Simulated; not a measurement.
# Honeycomb PAs bilayer (like faces together) in a perpendicular field, part 3 of 4

Wanted: the out-of-plane response of the honeycomb PAs bilayer (like faces together). A positive field points along +c.

Plane-wave DFT, PBE-D3(BJ), built-in PAW (the session's first sound run).

So far. Step 6 (Atoms held, field 0.2 V/Å): The dipole is 0.0773 e·Å, 0.0876 e·Å from its value without field, and the gap 0.269 eV. Step 7 (Single point, field -0.2 V/Å): The dipole is -0.0978 e·Å, -0.0875 e·Å from its value without field, and the gap 0.290 eV.

### Step 8. Single point, field 0.35 V/Å

The input, input.yaml:

```yaml
crystal:
  lattice:
    - [3.4469188293, 0.0, 0.0]
    - [-1.7234594146, 2.9851192709, 0.0]
    - [0.0, 0.0, 23.2120930527]
  atoms:
    - { symbol: As, position: [0.6666666667, 0.3333333333, 0.3877289299] }
    - { symbol: P, position: [0.3333333333, 0.6666666667, 0.4445919681] }
    - { symbol: As, position: [0.0, 0.0, 0.6122710701] }
    - { symbol: P, position: [0.6666666667, 0.3333333333, 0.5557559652] }
kpoints:
  mp_grid: { grid: [18, 18, 1] }
  band_path:
    path: [[0, 0, 0], [0.5, 0, 0], [0.33333333, 0.33333333, 0], [0, 0, 0]]
    npoints: 16
hamiltonian:
  xc: pbe
  dispersion: d3bj
scf:
  occupations: { method: fermi_dirac, width: 0.05 }
  convergence: { dr2_threshold: 1.0e-10 }
efield:
  axis: 3
  dipole_correction: true
  ramp_position: 0.9269
  ramp_width: 0.1461
  amplitude: 0.35
output:
  dos: { projected: true, e_range: [-6, 5] }
  bader: true
  write_potential: true
  write_density: true
  volumetric_format: npy
  elf: true
```

The run is started by

```sh
$ dft run input.yaml --threads 4 --pin off --max-ram 6144MiB --backend cpu --events-out ev --progress --plain --runs-dir out
```

Numbers of over 12 decimals in the logs are rounded to 6 here.

Output:

```text
[...]
Crystal: 4 atoms, lattice volume = 238.840 Å³
Basis set: ecut = 420 eV, 4613 PW (Γ)
Bands: 24, of which v1, the nominal top of the filled ones, is band 20 counted from 1 (19 counted from 0)
Symmetry: 6 space group operations
[...]
k-points: 37 of 324 (time reversal used)
[...]
k-point 2: bands = [... 16 lower, -1.9043, -1.5208, -1.2070, 0.2655, 1.9317, 2.2310, 2.9717, 3.1247]
  k-point 36: bands = [... 16 lower, -3.6511, -3.1061, -2.7602, -2.1764, 0.8683, 1.4276, 3.4925, 4.1499]
--- Bader charges: 4 sites ---
  site symbol  charge [e]  shift [e]
     0     As      0.1332     0.0058
     1      P     -0.1400     0.0058
     2     As      0.1742     0.0059
     3      P     -0.1674     0.0059
  estimated error of the sums over rays = 5.3e-4 e
[key lines of the parts left out:]
SCF converged after 13 iterations
Free energy (F): -11224.517368 eV
Fermi energy:    0.431405 eV
Dipole field:    D = 0.108475 V/Å  (p = 0.143178 e·Å, saw-weighted, corrected)
```

The job ended after 16 s (4 threads of Intel Xeon Platinum 8375C at 2.90GHz (Ice Lake), shared host; peak memory 0.63 GiB; 62 s of CPU time).

The dipole is 0.143 e·Å, 0.153 e·Å from its value without field, and the gap 0.260 eV.

### Step 9. Response, atoms held

This step: plane-wave DFT, PBE-D3(BJ), built-in PAW; response to a field along the normal, atoms held.

The dipoles give the slope, and the difference of two potentials shows where the field is screened.

Numbers from this step:

```
equivalent conductor thickness p/(ε₀AE) : 7.694 Å
distance between the outer atoms        : 5.212 Å
```

The dipole of the cell by applied field:

```
applied field (V/Å)  dipole of the cell (e·Å)
             -0.200                   -0.0978
             -0.100                   -0.0540
              0.000                   -0.0103
              0.100                    0.0335
              0.200                    0.0773
              0.350                     0.143
```

Local field over the applied field, running mean. From the potentials at -0.1 and 0.1 V/Å; running mean over 2.5 Å. Table of local field over applied field by z:

```
z (Å)  local field over applied field
  4.5                           0.995
  5.0                           0.988
  5.5                           0.971
  6.0                           0.934
  6.5                           0.858
  7.0                           0.728
  7.5                           0.562
  8.0                           0.387
  8.5                           0.222
  9.0                          0.0961
  9.5                          0.0380
 10.0                          0.0318
 10.5                          0.0536
 11.0                          0.0813
 11.5                          0.0982
 12.0                          0.0930
 12.5                          0.0685
 13.0                          0.0421
 13.5                          0.0346
 14.0                          0.0665
 14.5                           0.162
 15.0                           0.314
 15.5                           0.487
 16.0                           0.658
 16.5                           0.808
 17.0                           0.907
 17.5                           0.959
 18.0                           0.983
 18.5                           0.993
 19.0                           0.997
```

Electrons, planar mean, per unit field. Table of induced electron density by z:

```
z (Å)  induced electron density (e/Å³ per V/Å)
 4.06                                   1.0e-5
 4.50                                   2.3e-5
 4.93                                   5.2e-5
 5.22                                   8.7e-5
 5.66                                   1.8e-4
 6.09                                   3.8e-4
 6.53                                   7.8e-4
 6.96                                  0.00150
 7.25                                  0.00220
 7.69                                  0.00322
 8.12                                  0.00287
 8.56                                  0.00106
 8.99                                   8.1e-4
 9.43                                   5.2e-4
 9.72                                   1.1e-4
10.16                                  -6.9e-4
10.59                                  -6.1e-4
11.03                                  -7.5e-4
11.46                                  -2.9e-4
11.75                                   3.4e-4
12.19                                   6.8e-4
12.62                                   5.1e-4
13.06                                   7.7e-4
13.49                                  -5.8e-5
13.78                                  -5.5e-4
14.22                                  -8.4e-4
14.65                                  -1.0e-3
15.09                                 -0.00282
15.52                                 -0.00322
15.96                                 -0.00222
16.25                                 -0.00152
16.68                                  -7.9e-4
17.12                                  -3.9e-4
17.55                                  -1.9e-4
17.99                                  -8.7e-5
18.28                                  -5.1e-5
18.71                                  -2.3e-5
19.15                                  -1.0e-5
```

The smaller of the gaps on the path and on the k-mesh, counted as 0 under 0.03 eV. The gap by applied field:

```
applied field (V/Å)  gap (eV)
             -0.200     0.290
             -0.100     0.285
              0.000     0.281
              0.100     0.276
              0.200     0.269
              0.350     0.260
```

By hand: between -0.1 and 0.1 V/Å the dipole changes by 0.08750 e·Å, a slope of 0.4375 e·Å²/V. A perfect conductor of thickness t has p = ε₀AEt, so t = 180.95 × 0.4375 / 10.289 = 7.69 Å (e/ε₀ = 180.95 V·Å, A in Å²).

The induced dipole is that of a conductor 7.69 Å thick.

### Step 10. With spin-orbit coupling, k-mesh 12×12×1

This step: plane-wave DFT, PBE, fully relativistic PAW with spin-orbit coupling.

Heavy atoms split their bands by spin-orbit coupling, so this run uses fully relativistic files and two-component states.

The input, input.yaml:

```yaml
crystal:
  lattice:
    - [3.4469188293, 0.0, 0.0]
    - [-1.7234594146, 2.9851192709, 0.0]
    - [0.0, 0.0, 23.2120930527]
  atoms:
    - { symbol: As, position: [0.6666666667, 0.3333333333, 0.3877289299] }
    - { symbol: P, position: [0.3333333333, 0.6666666667, 0.4445919681] }
    - { symbol: As, position: [0.0, 0.0, 0.6122710701] }
    - { symbol: P, position: [0.6666666667, 0.3333333333, 0.5557559652] }
kpoints:
  mp_grid: { grid: [12, 12, 1] }
  band_path: { path: [[0, 0, 0], [0.12, 0, 0]], npoints: 24 }
hamiltonian:
  xc: pbe
  pseudopotentials: { kind: paw_fr }
magnetization:
  noncollinear: true
  spin_orbit: true
scf:
  occupations: { method: fermi_dirac, width: 0.05 }
  convergence: { dr2_threshold: 1.0e-09 }
efield:
  axis: 3
  dipole_correction: true
  ramp_position: 0.97
  ramp_width: 0.06
  amplitude: 0
output:
  write_potential: true
  write_density: true
  volumetric_format: npy
```

Output:

```text
[...]
non-collinear run that drives no moment, with spin-orbit: no starting moment large enough to seed its density (crystal.atoms[].spin), no starting occupations that ask for one, no magnetisation constraint and no magnetic field, so the semilocal B_xc is pinned to zero
Crystal: 4 atoms, lattice volume = 238.840 Å³
Basis set: ecut = 420 eV, 4613 PW (Γ)
Bands: 48, of which v1, the nominal top of the filled ones, is band 40 counted from 1 (39 counted from 0)
Symmetry: 6 space group operations + 6 with time reversal
[...]
k-points: 19 of 144 (time reversal used)
Projection manifold: j_resolved (fully-relativistic pseudo-atomic orbitals)
[...]
SCF iter   2: F=—  HF=-11223.717519 eV  |F-HF|=—  |Δ(HF+E_count)|=   4.45e-2  Δρ=1.38e-2  dr2=9.82e-1  dr2_m=0.00e0 (ungated)  ethr=2.82e-3  |M|=0.00e0 ∫|m|=0.00e0 μB  |m|>n=0.0e0 m-floor=0.0e0 τ_xc=0.0e0  β_m=0.48  p=-0.030 e·Å  D=-2.25e-2 V/Å  ΔV_dip=0.52 eV  dr2_dipole=2.43e-2  V_vac-E_F(+/−)=4.32/3.80 eV  ⟨swp⟩=4.2  Hψ=1653  notcnv=0  defer=8
[...]
spin=Noncollinear: LDOS preconditioning applied to the charge; magnetization (m_x, m_y, m_z) channels mix plain (no charge-response kernel on spin).
SCF iter   3: F=—  HF=-11223.602286 eV  |F-HF|=—  |Δ(HF+E_count)|=   1.15e-1  Δρ=6.99e-3  dr2=1.45e-1  dr2_m=0.00e0 (ungated)  ethr=2.45e-3  |M|=0.00e0 ∫|m|=0.00e0 μB  |m|>n=0.0e0 m-floor=0.0e0 τ_xc=0.0e0  β_m=0.62  p=-0.007 e·Å  D=-5.27e-3 V/Å  ΔV_dip=0.12 eV  dr2_dipole=1.49e-3  V_vac-E_F(+/−)=4.46/4.34 eV  ⟨swp⟩=3.1  Hψ=1400  notcnv=0  defer=30
[...]
SCF iter  10: F=-11223.588528 eV  HF=-11223.588528 eV  |F-HF|=1.13e-10  |Δ(HF+E_count)|=   8.52e-9  Δρ=4.04e-7  dr2=4.81e-10  dr2_m=0.00e0 (ungated)  ethr=2.50e-12  |M|=0.00e0 ∫|m|=0.00e0 μB  |m|>n=0.0e0 m-floor=0.0e0 τ_xc=0.0e0  p=-0.010 e·Å  D=-7.72e-3 V/Å  ΔV_dip=0.18 eV  dr2_dipole=3.05e-11  V_vac-E_F(+/−)=4.28/4.10 eV  ⟨swp⟩=8.1  Hψ=4193  notcnv=0
SCF 1 converged in 10 iterations: F = -11223.588528 eV  dr2 = 4.81e-10
[...]
SCF converged after 10 iterations
Magnetization: |M| = 0.0000 μB,  M = (+0.0000, +0.0000, +0.0000) μB
Absolute magnetization: 0.0000 μB (∫|m|)
  site 0: m = (+0.0000, +0.0000, +0.0000) μB, |m| = 0.0000 μB  (R = 0.99 Å)
  site 1: m = (+0.0000, +0.0000, +0.0000) μB, |m| = 0.0000 μB  (R = 0.99 Å)
  site 2: m = (+0.0000, +0.0000, +0.0000) μB, |m| = 0.0000 μB  (R = 0.98 Å)
  site 3: m = (+0.0000, +0.0000, +0.0000) μB, |m| = 0.0000 μB  (R = 0.98 Å)
Free energy (F): -11223.588528 eV
[...]
Internal energy: -11223.586332 eV  (E = F + TS)
E sigma→0 (E₀):  -11223.587430 eV
Entropy (-TS):   -0.002196 eV (-0.549 meV/atom)
Fermi energy:    0.441668 eV
Dipole field:    D = -0.007718 V/Å  (p = -0.010187 e·Å, saw-weighted, corrected)
Work function:   Φ+ = 4.2788 eV   Φ− = 4.0996 eV
[...]
--- Band table (eV; the first three rows and the last of 19) ---
  k-point 0: bands = [... 36 lower, -0.8075, -0.8075, 0.1573, 0.1573, 1.7749, 1.7749, 2.2703, 2.2703, ... 4 higher]
  k-point 1: bands = [... 36 lower, -1.0844, -1.0789, 0.2830, 0.2888, 2.1123, 2.1540, 2.2661, 2.3067, ... 4 higher]
  k-point 2: bands = [... 36 lower, -1.5565, -1.5535, 0.0759, 0.0806, 1.6147, 1.6475, 1.8597, 1.8932, ... 4 higher]
  k-point 18: bands = [... 36 lower, -2.8227, -2.8008, -2.1651, -2.1412, 0.8947, 0.9481, 1.3830, 1.4131, ... 4 higher]
```

Wall time 21 s (4 threads); peak memory 1.4 GiB; 81 s of CPU time.

Numbers from this step:

| Item | Value |
| --- | --- |
| energy at zero smearing | -11223.5874 eV |
| dipole along the normal | -0.01019 e·Å |
| gap along the path | 1.485 eV |
| smallest direct gap along the path | 1.618 eV |
| step between the vacuum levels | 0.1791 eV |
| gap, the smaller of path and mesh | 0.2959 eV |

The electronic bands at the labelled points (eV, zero at the Fermi level of the run, which the smearing sets inside the gap):

```
  point  band 37  band 38  band 39  band 40  band 41  band 42  band 43  band 44
      Γ    -1.25    -1.25    -0.28    -0.28     1.33     1.33     1.83     1.83
halfway    -1.43    -1.42    -0.18    -0.18     1.67     1.71     1.83     1.86
    end    -1.72    -1.71    -0.19    -0.18     1.48     1.51     1.69     1.73
```

The gap is 0.30 eV. The band edges sampled here don't span that gap, so no ionisation energy or affinity is read off.

### Step 11. Spin splitting near the zone centre, field 0

This step: plane-wave DFT, PBE, fully relativistic PAW with spin-orbit coupling; spin splitting near the zone centre.

Levels that meet at the zone centre are followed outwards; a split that grows in proportion to k gives the Rashba parameter as ΔE/2k.

This step gave:

- largest split over 2k that stays linear in k: 0.3167 eV Å

Groups of levels that meet at the zone centre and whose split, tested at two k, grows in proportion to k or stays under 1 meV; groups that fail this test are left out. Spin splitting, by row:

```
level at the first point (eV from the Fermi level)  states  split at k = 0.032 1/A (eV)  split over 2k (eV Å)
                                            -1.595       2                         0.02                0.3167
                                            -1.397       2                       0.0171                0.2708
                                           -0.2844       2                       0.0032               0.05068
                                             1.333       2                        0.004               0.06335
                                             1.829       2                      8.00e-4                     0
                                             2.114       2                       0.0075                0.1188
                                             2.266       2                      1.00e-4                     0
```

### Step 12. With spin-orbit coupling, k-mesh 12×12×1, field 0.3 V/Å

This step: plane-wave DFT, PBE, fully relativistic PAW with spin-orbit coupling.

The same in a field along the normal.

input.yaml: that of step 10 with these lines changed.

```diff
@@ -25,5 +25,5 @@
   dipole_correction: true
-  ramp_position: 0.97
-  ramp_width: 0.06
-  amplitude: 0
+  ramp_position: 0.9491
+  ramp_width: 0.1018
+  amplitude: 0.3
 output:
```

Output:

```text
[...]
Crystal: 4 atoms, lattice volume = 238.840 Å³
Basis set: ecut = 420 eV, 4613 PW (Γ)
Bands: 48, of which v1, the nominal top of the filled ones, is band 40 counted from 1 (39 counted from 0)
Symmetry: 6 space group operations + 6 with time reversal
[...]
k-points: 19 of 144 (time reversal used)
[...]
k-point 0: bands = [... 36 lower, -0.7873, -0.7873, 0.1461, 0.1461, 1.7654, 1.7654, 2.2716, 2.2716, ... 4 higher]
  k-point 1: bands = [... 36 lower, -1.0677, -1.0604, 0.2766, 0.2827, 2.0632, 2.1073, 2.2901, 2.3341, ... 4 higher]
  k-point 2: bands = [... 36 lower, -1.5428, -1.5386, 0.0765, 0.0798, 1.5628, 1.5961, 1.8875, 1.9247, ... 4 higher]
  k-point 18: bands = [... 36 lower, -2.7780, -2.7563, -2.1834, -2.1580, 0.8501, 0.9032, 1.4094, 1.4397, ... 4 higher]
[key lines of the parts left out:]
SCF converged after 10 iterations
Magnetization: |M| = 0.0000 μB,  M = (+0.0000, +0.0000, +0.0000) μB
Free energy (F): -11223.605172 eV
Fermi energy:    0.427878 eV
Dipole field:    D = 0.091875 V/Å  (p = 0.121267 e·Å, saw-weighted, corrected)
```

It took 20 s on 4 threads; peak memory 1.4 GiB.

Numbers from this step:

| Property | Result |
| --- | --- |
| energy at zero smearing | -11223.6039 eV |
| dipole along the normal | 0.1213 e·Å |
| gap along the path | 1.481 eV |
| smallest direct gap along the path | 1.614 eV |
| gap, the smaller of path and mesh | 0.2780 eV |

The dipole is 0.121 e·Å, and the gap 0.278 eV.

### Step 13. Spin splitting near the zone centre, field 0.3 V/Å

This step: plane-wave DFT, PBE, fully relativistic PAW with spin-orbit coupling; spin splitting near the zone centre.

Numbers from this step:

| Property | Result |
| --- | --- |
| largest split over 2k that stays linear in k | 0.3642 eV Å |

(Continued in part 4 of 4.)

[Logs are printed without paths, hosts, clocks, repeated set-up lines and the standing remarks that a program may print on its own settings, such as how far it seeks lower states.]

[Hosts, paths, dates, database ids (printed as entryN), source tags and the programs' standing remarks are cut or masked in the printed files.]

[Maps of the electrostatic potential energy from the program leave out the sawtooth potential of an applied field or a dipole correction, so their vacuum need not be flat; planar profiles and work functions include it.]
